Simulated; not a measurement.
# Os on Al(111), three quarters in the top layer, both faces: core shifts and d bands, part 4 of 4

Aim: core-level shifts, shell centres and work function of Os on Al(111), three quarters in the top layer, both faces. Spin–orbit coupling is left out of the bands throughout.

DFT, PBE, plane-wave PAW, default files, scalar-relativistic (the session's first sound run).

So far, work function, upper face (eV): step 2 (the clean face) 4.09; step 3 (relaxing the atoms) 4.75; step 4 (layer-resolved bands, DOS and potential) 4.75.

## Step 5: Core levels by total-energy differences

XPS shifts tell sites apart. Each chosen atom gets a core hole in a self-consistent pass of its own.

Contents of input.yaml:

```yaml
crystal:
  lattice:
    - [5.713422792, 0.0, 0.0]
    - [2.856711396, 4.9479692804, 0.0]
    - [0.0, 0.0, 23.3299803501]
  atoms:
    - { symbol: Os, position: [-0.0331165542, 0.0163350978, 0.6815346464] }
    - { symbol: Os_h, position: [0.5167814564, 0.0163350978, 0.6815346464] }
    - { symbol: Os_h, position: [0.0247709668, 0.4504580665, 0.6805251622] }
    - { symbol: Al_h, position: [0.477247353, 0.5455052939, 0.6982194498] }
    - { symbol: Al_h, position: [0.8232593427, 0.3370906628, 0.5963459434] }
    - { symbol: Al, position: [0.3396499945, 0.3370906628, 0.5963459434] }
    - { symbol: Al, position: [0.8444383783, 0.8111232434, 0.5986680179] }
    - { symbol: Al, position: [0.3288246471, 0.8423507058, 0.5991220924] }
    - { symbol: Al_h, position: [0.1666666667, 0.1666666667, 0.5] }
    - { symbol: Al, position: [0.6666666667, 0.1666666667, 0.5] }
    - { symbol: Al, position: [0.1666666667, 0.6666666667, 0.5] }
    - { symbol: Al, position: [0.6666666667, 0.6666666667, 0.5] }
    - { symbol: Al, position: [0.0100739907, -0.0037573295, 0.4036540566] }
    - { symbol: Al, position: [0.4936833388, -0.0037573295, 0.4036540566] }
    - { symbol: Al, position: [-0.011105045, 0.52221009, 0.4013319821] }
    - { symbol: Al, position: [0.5045086862, 0.4909826276, 0.4008779076] }
    - { symbol: Os, position: [0.8664498875, 0.3169982356, 0.3184653536] }
    - { symbol: Os, position: [0.3165518769, 0.3169982356, 0.3184653536] }
    - { symbol: Os, position: [0.8085623666, 0.8828752668, 0.3194748378] }
    - { symbol: Al, position: [0.3560859803, 0.7878280394, 0.3017805502] }
kpoints:
  mp_grid: { grid: [12, 12, 1] }
scf:
  occupations: { method: fermi_dirac, width: 0.05 }
  n_extra_bands: 16
hamiltonian:
  xc: pbe
  pseudopotentials: { kind: paw }
output:
  forces: true
  write_potential: true
  volumetric_format: []
  core_levels:
    shells: { Al_h: "2p", Os_h: "4f" }
    counted_from: fermi_level
    add_spin: false
```

On the command line:

```bash
> dft run input.yaml --threads 4 --pin off --max-ram 14336MiB --backend cpu --events-out ev --progress --plain --runs-dir out
```

Numbers of over 12 decimals in the logs are rounded to 6 here.

The program printed:

```text
[...]
Crystal: 20 atoms, lattice volume = 659.535 Å³
Basis set: ecut = 420 eV, 12941 PW (Γ), exchange–correlation on 80×80×320 points (8 copies of the dense FFT grid, shifted against one another)
Bands: 85, of which v1, the nominal top of the filled ones, is band 69 counted from 1 (68 counted from 0)
Symmetry: 1 space group operations
[...]
k-points: 74 of 144 (time reversal used)
[...]
SCF iter   1: F=—  HF=-75825.707072 eV  |F-HF|=—  |Δ(HF+E_count)|=         —  Δρ=4.86e-3  dr2=1.89e-1  ethr=1.77e-3  ⟨swp⟩=9.0  Hψ=32454  notcnv=0  defer=12
[...]
SCF iter   8: F=-75825.702140 eV  HF=-75825.702140 eV  |F-HF|=4.80e-8  |Δ(HF+E_count)|=   2.14e-7  Δρ=1.37e-6  dr2=2.11e-8  ethr=7.25e-11  ⟨swp⟩=19.7  Hψ=54730  notcnv=0
SCF 1 converged in 8 iterations: F = -75825.702140 eV  dr2 = 2.11e-8
[...]
── core hole 1/5: 4f of Os_h 1 ──
── 4f of Os_h 1: 50.508 eV over the cell without the hole, in 10 iterations ──
── core hole 2/5: 4f of Os_h 2 ──
── 4f of Os_h 2: 50.397 eV over the cell without the hole, in 10 iterations ──
── core hole 3/5: 2p of Al_h 3 ──
── 2p of Al_h 3: 73.184 eV over the cell without the hole, in 10 iterations ──
── core hole 4/5: 2p of Al_h 4 ──
── 2p of Al_h 4: 72.715 eV over the cell without the hole, in 10 iterations ──
── core hole 5/5: 2p of Al_h 8 ──
── 2p of Al_h 8: 72.797 eV over the cell without the hole, in 10 iterations ──
SCF converged after 8 iterations
Free energy (F): -75825.702140 eV
[...]
Internal energy: -75825.568939 eV  (E = F + TS)
E sigma→0 (E₀):  -75825.635539 eV
Entropy (-TS):   -0.133201 eV (-6.660 meV/atom)
Fermi energy:    3.482018 eV
[...]
--- Forces (eV/Å), atoms counted from 1 ---
  atom   1  Os       0.03117574     0.00829436    -0.03468631
  atom   2  Os_h    -0.03117576     0.00829433    -0.03468638
  atom   3  Os_h     0.00000001    -0.00496851    -0.01041774
  atom   4  Al_h     0.00000001    -0.00247618     0.01947240
  atom   5  Al_h     0.01431323    -0.01946756     0.04124965
  atom   6  Al      -0.01431323    -0.01946763     0.04124976
  atom   7  Al      -0.00000006     0.01800946     0.06477481
  atom   8  Al       0.00000006     0.01697911     0.07463706
  atom   9  Al_h    -0.00000001     0.03523867     0.13698527
  atom  10  Al       0.00000001    -0.03523805    -0.13698766
  atom  11  Al       0.04165695    -0.00000013     0.00000067
  atom  12  Al      -0.04165695    -0.00000014     0.00000072
  atom  13  Al      -0.01431698     0.01947187    -0.04125078
  atom  14  Al       0.01431699     0.01947194    -0.04125088
  atom  15  Al       0.00000004    -0.01801240    -0.06477674
  atom  16  Al      -0.00000004    -0.01698617    -0.07464168
  atom  17  Os      -0.03118295    -0.00829379     0.03469353
  atom  18  Os       0.03118296    -0.00829383     0.03469361
  atom  19  Os      -0.00000004     0.00497303     0.01042286
  atom  20  Al       0.00000003     0.00247357    -0.01947246
  max |Σ_I F_I| component: 9.73e-6 eV/Å
--- Band table (eV; the first three rows and the last of 74) ---
  k-point 0: bands = [... 65 lower, 3.0956, 3.1677, 3.1808, 3.2804, 3.5220, 3.5313, 3.5316, 3.6836, ... 12 higher]
  k-point 1: bands = [... 65 lower, 3.1242, 3.2187, 3.2893, 3.3388, 3.4805, 3.5892, 3.6480, 3.6781, ... 12 higher]
  k-point 2: bands = [... 65 lower, 2.9495, 3.2933, 3.3948, 3.4081, 3.5239, 3.6692, 3.7216, 3.7264, ... 12 higher]
  k-point 73: bands = [... 65 lower, 3.1030, 3.1661, 3.1857, 3.4710, 3.5299, 3.5967, 3.6721, 3.7893, ... 12 higher]
--- Core levels from the Fermi level (as output.core_levels.counted_from types it; a hole's nearest image at 5.7 Å) ---
  the holes have no spin, as output.core_levels.add_spin types it
  atom         alike  shell      binding/eV   shift/eV difference/eV images/eV   SCF
  Os_h 1           1     4f          50.508     +0.000        50.508         –    10
  Os_h 2           1     4f          50.397     -0.111        50.397         –    10
  Al_h 3           1     2p          73.184     +0.000        73.184         –    10
  Al_h 4           1     2p          72.715     -0.470        72.715         –    10
  Al_h 8           1     2p          72.797     -0.388        72.797         –    10
  the dataset of Os_h with a 4f hole: scattering error 0.011 eV; free atom: scalar-relativistic, large and small components
  the two lines of Os_h's 4f: 4f5/2 +1.529 eV and 4f7/2 -1.147 eV off its levels, 3 : 4 in strength
  the dataset of Al_h with a 2p hole: scattering error 0.001 eV (0.004 eV in the local channel); free atom: scalar-relativistic, large and small components
  the two lines of Al_h's 2p: 2p1/2 +0.276 eV and 2p3/2 -0.138 eV off its levels, 1 : 2 in strength
```

Wall time 21 min (4 threads of Arm Neoverse V1, shared host); peak memory 3.2 GiB.

Numbers from this step:

```yaml
symmetry_operations: 1
```

Levels are total-energy differences with one electron taken from the core. The electron goes to the Fermi level, so the difference is a binding energy from E_F. The hole's nearest image is 5.7 Å away, and the holes carry no spin, so absolute levels are rough.

```tsv
atom	region	shell	level (eV)	shift (eV)	j lines (eV)	doubts
Os2	layer 1	4f	50.51	+0.11	52.04 / 49.36	-
Os3	layer 1	4f	50.40	+0.00	51.93 / 49.25	-
Al4	layer 1	2p	73.18	+0.39	73.46 / 73.05	-
Al5	layer 2	2p	72.71	-0.08	72.99 / 72.58	-
Al9	layer 3	2p	72.80	+0.00	73.07 / 72.66	-
```

Levels of p, d and f shells are means over their two j lines, weighted by degeneracy; the splitting comes from the atom's own solve. Shifts count from the last listed atom of each element.

The Os 4f lines of the listed atoms alone (other atoms of the cell aren't counted), as Gaussians 0.3 eV wide, no depth weighting. Table of intensity by Os 4f level; read off at these points:

```tsv
Os 4f level (eV)	intensity (%)
48.500	0
48.750	0.0266
49.000	9.09
49.250	92.5
49.300	100.0
49.500	38.6
49.750	0.572
50.000	2.0e-4
50.250	0
50.500	0
50.750	0
51.000	0
51.250	0
51.500	0.162
51.750	19.2
52.000	74.2
52.250	11.9
52.500	0.0596
52.750	0
```

The Al 2p lines of the listed atoms alone (other atoms of the cell aren't counted), as Gaussians 0.3 eV wide, no depth weighting. Intensity against Al 2p level; read off at these points:

```tsv
Al 2p level (eV)	intensity (%)
72.00	0.00194
72.10	0.0501
72.20	0.729
72.30	5.84
72.40	26.1
72.50	66.1
72.60	96.3
72.62	97.5
72.70	83.8
72.80	57.2
72.90	66.8
73.00	96.4
73.04	100.0
73.10	89.8
73.20	50.0
73.30	25.1
73.40	24.9
73.50	24.5
73.60	14.1
73.70	4.40
73.80	0.746
73.90	0.0682
74.00	0.00334
```

## Step 6: With RPBE

This step: DFT, RPBE, plane-wave PAW, default files, scalar-relativistic.

The run is repeated with RPBE on the same cell, to see how much the levels hang on the functional.

Contents of input.yaml:

```yaml
crystal:
  lattice:
    - [5.713422792, 0.0, 0.0]
    - [2.856711396, 4.9479692804, 0.0]
    - [0.0, 0.0, 23.3299803501]
  atoms:
    - { symbol: Os, position: [-0.0331165542, 0.0163350978, 0.6815346464] }
    - { symbol: Os, position: [0.5167814564, 0.0163350978, 0.6815346464] }
    - { symbol: Os, position: [0.0247709668, 0.4504580665, 0.6805251622] }
    - { symbol: Al, position: [0.477247353, 0.5455052939, 0.6982194498] }
    - { symbol: Al, position: [0.8232593427, 0.3370906628, 0.5963459434] }
    - { symbol: Al, position: [0.3396499945, 0.3370906628, 0.5963459434] }
    - { symbol: Al, position: [0.8444383783, 0.8111232434, 0.5986680179] }
    - { symbol: Al, position: [0.3288246471, 0.8423507058, 0.5991220924] }
    - { symbol: Al, position: [0.1666666667, 0.1666666667, 0.5] }
    - { symbol: Al, position: [0.6666666667, 0.1666666667, 0.5] }
    - { symbol: Al, position: [0.1666666667, 0.6666666667, 0.5] }
    - { symbol: Al, position: [0.6666666667, 0.6666666667, 0.5] }
    - { symbol: Al, position: [0.0100739907, -0.0037573295, 0.4036540566] }
    - { symbol: Al, position: [0.4936833388, -0.0037573295, 0.4036540566] }
    - { symbol: Al, position: [-0.011105045, 0.52221009, 0.4013319821] }
    - { symbol: Al, position: [0.5045086862, 0.4909826276, 0.4008779076] }
    - { symbol: Os, position: [0.8664498875, 0.3169982356, 0.3184653536] }
    - { symbol: Os, position: [0.3165518769, 0.3169982356, 0.3184653536] }
    - { symbol: Os, position: [0.8085623666, 0.8828752668, 0.3194748378] }
    - { symbol: Al, position: [0.3560859803, 0.7878280394, 0.3017805502] }
kpoints:
  mp_grid: { grid: [12, 12, 1] }
scf:
  occupations: { method: fermi_dirac, width: 0.05 }
  n_extra_bands: 19
hamiltonian:
  xc: rpbe
  pseudopotentials: { kind: paw }
output:
  forces: true
  write_potential: true
  volumetric_format: []
  eigenstates:
    kpoints:
      - [0.33333333, -0.33333333, 0.0]
      - [0.25, -0.375, 0.0]
      - [0.16666667, -0.41666667, 0.0]
      - [0.08333333, -0.45833333, 0.0]
      - [0.0, 0.5, 0.0]
      - [-0.08333333, 0.45833333, 0.0]
      # [... 29 more points ...]
      - [0.25, 0.5, 0.0]
      - [0.29166667, -0.41666667, 0.0]
    e_range: [-8.0, 4.0]
    unfold:
      supercell_matrix: [[2, 0, 0], [0, 2, 0], [0, 0, 1]]
      layers:
        axis: 3
        edges: [0.130327, 0.42774, 0.42784, 0.574241, 0.574341, 0.869671]
```

The program printed:

```text
[...]
Crystal: 20 atoms, lattice volume = 659.535 Å³
Basis set: ecut = 420 eV, 12941 PW (Γ), exchange–correlation on 80×80×320 points (8 copies of the dense FFT grid, shifted against one another)
Bands: 88, of which v1, the nominal top of the filled ones, is band 69 counted from 1 (68 counted from 0)
Symmetry: 4 space group operations
[...]
k-points: 43 of 144
[...]
SCF iter   1: F=—  HF=-75946.527432 eV  |F-HF|=—  |Δ(HF+E_count)|=         —  Δρ=4.81e-3  dr2=1.42e-1  ethr=1.77e-3  ⟨swp⟩=9.0  Hψ=19538  notcnv=0  defer=55
[...]
SCF iter   8: F=-75946.525542 eV  HF=-75946.525542 eV  |F-HF|=1.11e-7  |Δ(HF+E_count)|=   2.87e-7  Δρ=1.58e-6  dr2=2.54e-8  ethr=7.25e-11  ⟨swp⟩=21.6  Hψ=33466  notcnv=0
SCF 1 converged in 8 iterations: F = -75946.525542 eV  dr2 = 2.54e-8
[...]
WARN: The input density's exchange-correlation potential varies sharply where the density is thin. Do not read a vacuum level from v_tot or v_xc, or from such a field of the output density. On a cell that repeats whose density bears no net charge and no dipole along the vacuum's axis use v_es (v_loc + v_h of the components); under efield.dipole_correction with no amplitude use v_es + v_field, which holds any external [...]
SCF converged after 8 iterations
Free energy (F): -75946.525542 eV
[...]
Internal energy: -75946.392457 eV  (E = F + TS)
E sigma→0 (E₀):  -75946.458999 eV
Entropy (-TS):   -0.133085 eV (-6.654 meV/atom)
Fermi energy:    3.594129 eV
[...]
--- Forces (eV/Å), atoms counted from 1 ---
  atom   1  Os     0.06052571    -0.02127309     0.13705139
  atom   2  Os    -0.06052571    -0.02127309     0.13705139
  atom   3  Os     0.00000000     0.05886267     0.16396535
  atom   4  Al     0.00000000    -0.01501151     0.06804636
  atom   5  Al    -0.00165697    -0.01203246    -0.01451486
  atom   6  Al     0.00165697    -0.01203246    -0.01451486
  atom   7  Al     0.00000000     0.02577147    -0.01837322
  atom   8  Al    -0.00000000     0.00204586     0.02085242
  atom   9  Al     0.00000000     0.04105888     0.13748410
  atom  10  Al    -0.00000000    -0.04105888    -0.13748410
  atom  11  Al     0.04569681     0.00000000     0.00000000
  atom  12  Al    -0.04569681    -0.00000000    -0.00000000
  atom  13  Al     0.00165697     0.01203246     0.01451486
  atom  14  Al    -0.00165697     0.01203246     0.01451486
  atom  15  Al     0.00000000    -0.02577147     0.01837322
  atom  16  Al     0.00000000    -0.00204586    -0.02085242
  atom  17  Os    -0.06052571     0.02127309    -0.13705139
  atom  18  Os     0.06052571     0.02127309    -0.13705139
  atom  19  Os    -0.00000000    -0.05886267    -0.16396535
  atom  20  Al    -0.00000000     0.01501151    -0.06804636
  max |Σ_I F_I| component: 2.78e-17 eV/Å
--- Band table (eV; the first three rows and the last of 43) ---
  k-point 0: bands = [... 65 lower, 3.2109, 3.2782, 3.2959, 3.3943, 3.6320, 3.6411, 3.6425, 3.7950, ... 15 higher]
  k-point 1: bands = [... 65 lower, 3.2399, 3.3347, 3.4021, 3.4494, 3.5921, 3.7002, 3.7586, 3.7893, ... 15 higher]
  k-point 2: bands = [... 65 lower, 3.0644, 3.4064, 3.5111, 3.5231, 3.6360, 3.7814, 3.8338, 3.8379, ... 15 higher]
  k-point 42: bands = [... 65 lower, 3.0738, 3.0808, 3.3548, 3.4102, 3.6729, 3.8892, 4.0951, 4.3773, ... 15 higher]
```

It took 1.8 min on 4 threads; peak memory 2.7 GiB; 7.3 min of CPU time.

Numbers from this step:

```yaml
free_energy: -75946.5255 eV
energy_at_zero_smearing: -75946.4590 eV
smearing_term_ts: 0.1331 eV
fermi_energy: 3.594 eV
symmetry_operations: 4
work_function_upper_face: 4.626 eV
work_function_lower_face: 4.626 eV
```

A(k,E), total over k along the path and E. Zero: Fermi level.

Ten even steps from '_' (0.05 eV⁻¹) to '@' (3.35 eV⁻¹), each cell a mean:
```
--==----==--==..__________________..--::..::::..::----==----
++----====++++::....................::------==**++++======++
::----======::::::................------::--============--::
::::--++--==--..::--..______..::--::----==--::....------::::
--==--::--==----::--==--::::----::::::::----::::::::--::----
----::--++==----====++==========------====------------==----
--====****--------==++##%%%%##********##++++++++**++++**----
++====++----========++**%%##++++++++==++++**##@@%%**==++**++
==++**--::::--------++**++++++----------****++++++**++======
######**==--------==++======++++==----++++==++++++==++++****
%%@@@@####****++****==::::::--++**++==++++++--::::====**%%%%
%%%%####**++==++**++----------====++**==++++==----==**##%%@@
########**====++==--------------============++++******++****
@@##==--++++++--::::::::::::::::::----================**##@@
@@####++==++==--::..............::------==========++++**%%@@
**++----::::--::----::......::::--::::----++**++++++**%%%%**
..----::--....::..::----------::....::::::::==##%%%%@@++::..
__..--::..::__::..__..............::....--::--****++::..____
____::::__..::..::::..__..____..::....--..::==--::..________
______--::__::..__..::..__..::::....::....--::______________
______..--::__::..__..::----::____::..__--::..______________
________::::..__::..____________--..__--::..________________
```
Columns: k along the path (Å⁻¹) from 0 to 3.47; rows upwards: E (eV) from -7.7 to 3.49.

Peaks of A(k,E) at the labelled points: for each region the eleven nearest the zero at most, each over 6 % of that point's highest, less those above the energy where the solved bands run out; weight and spread sum the levels within three half widths or 0.3 eV, so near peaks share levels. Peaks of the spectral function, the first 40 of 96 rows:

```tsv
point	weight on	E (eV)	A (1/eV)	weight near the peak	rms spread of levels (eV)
K	total	-4.12	3.969	2.874	0.2
K	total	-3.24	4.57	2.94	0.189
K	total	-2.22	4.13	2.959	0.187
K	total	-1.2	2.85	1.956	0.21
K	total	-0.22	2.589	1.536	0.147
K	total	0.68	1.566	1.311	0.239
K	total	1.1	1.414	1.309	0.289
K	total	1.46	1.165	0.766	0.183
K	total	2.02	0.977	0.391	0.163
K	total	2.68	2.537	1.555	0.143
K	total	3.16	1.284	0.949	0.231
K	top	-4.12	1.718	1.262	0.2
K	top	-3.24	1.52	1.072	0.21
K	top	-2.24	1.307	0.894	0.19
K	top	-1.18	1.163	0.762	0.204
K	top	-0.2	0.87	0.518	0.155
K	top	0.68	0.547	0.463	0.236
K	top	1.06	0.476	0.417	0.272
K	top	1.46	0.327	0.213	0.186
K	top	2.02	0.337	0.138	0.162
K	top	2.68	0.918	0.556	0.139
K	top	3.16	0.467	0.351	0.241
K	middle	-4.12	0.521	0.341	0.197
K	middle	-3.26	1.509	0.784	0.114
K	middle	-2.18	1.584	1.161	0.181
K	middle	-1.34	0.804	0.461	0.196
K	middle	-0.24	0.846	0.487	0.13
K	middle	0.7	0.461	0.376	0.245
K	middle	1.12	0.467	0.464	0.304
K	middle	1.46	0.501	0.332	0.177
K	middle	2.02	0.298	0.113	0.167
K	middle	2.68	0.692	0.439	0.151
Γ	total	-3.96	0.486	0.373	0.282
Γ	total	-3.4	0.812	0.777	0.219
Γ	total	-3.06	1.349	1.032	0.241
Γ	total	-2.82	1.192	1.019	0.244
Γ	total	-2.38	1.521	0.949	0.193
Γ	total	-1.52	1.556	0.981	0.172
Γ	total	-0.96	2.05	1.243	0.207
Γ	total	-0.32	3.783	2.922	0.207
```

The planar mean, electrostatic potential oscillates, so the rows of the table below give means over windows of 2.04 Å about each position, cut where the curve ends. Its maxima inside the range that stand out by 2 % of the span (Å: eV): 8.5: -2.84, 10.5: -0.868, 12.8: -0.868, 14.9: -2.84. Its minima: 7.4: -16.2, 9.5: -7.40, 11.7: -7.49, 13.9: -7.40, 15.9: -16.2.

From the Fermi level. The planar mean, electrostatic potential by z; means over each step:

z (Å), planar mean, electrostatic potential (eV) and a bar from the least value:
```
     1.02        4.6 ##############################
     3.06        4.6 ##############################
     5.10        4.1 #############################
     7.14       -9.2 
     9.18       -5.6 ########
    11.22       -4.9 #########
    13.26       -4.7 ##########
    15.30       -9.3 
    17.34        0.3 #####################
    19.38        4.6 ##############################
    21.42        4.6 ##############################
```

Levels are drawn here with a half width of 0.15 eV, so heights of A(k,E) don't compare between steps with other widths.

The two runs compared:

```tsv
quantity	this run	base run	difference
work function, upper face (eV)	4.6262	4.7523	-0.126
work function, lower face (eV)	4.6262	4.7523	-0.126
```

One result that differs is the work function, upper face, 4.63 eV against 4.75 eV.

## Step 7: What came out

```
work function                                                                 : 4.75 eV
change from the clean face                                                    : +0.66 eV
Os 5d centre of the filled part above −10 eV, from the plotted curve, layer 1 : -2.49 eV
Os core shifts among the listed atoms, from the last listed one               : +0.00 to +0.11 eV
Al core shifts among the listed atoms, from the last listed one               : -0.08 to +0.39 eV
```

The Fermi level of Os on Al(111), three quarters in the top layer, both faces lies 4.75 eV below the vacuum, a change of +0.66 eV from the clean face. Only the strongest levels a point were stored, too few to count surface states. Core shifts: Os +0.00 to +0.11 eV; Al -0.08 to +0.39 eV. Among the sites run, the most bound Al 2p level is that of Al4 (layer 1), bonded to 6 Os and 3 Al; the least bound, 0.47 eV shallower, that of Al5 (layer 2), bonded to 10 Al and 2 Os. At 21.2 eV the valence spectrum has its highest listed peaks within 10.8 eV at 0.3 eV (Os 5d) and 1.9 eV (Os 5d). At 1486.7 eV the valence spectrum has its highest listed peaks within 12.4 eV at 0.3 eV (Os 5d) and 1.9 eV (Os 5d). The shell named is the one with most of the intensity, cross sections included, not always the one with most states there. With RPBE, the work function moves from 4.75 to 4.63 eV. Spin–orbit coupling is left out, which matters for the heavy atoms here. The slab's own atoms span 9.2 Å, so bulk bands appear as a few quantum-well levels, and states of the two faces can mix.

[Logs are printed without paths, hosts, clocks, repeated set-up lines and the standing remarks that a program may print on its own settings, such as how far it seeks lower states.]

[Hosts, paths, dates, database ids (printed as entryN), source tags and the programs' standing remarks are cut or masked in the printed files.]

[Maps of the electrostatic potential energy from the program leave out the sawtooth potential of an applied field or a dipole correction, so their vacuum need not be flat; work functions include it.]
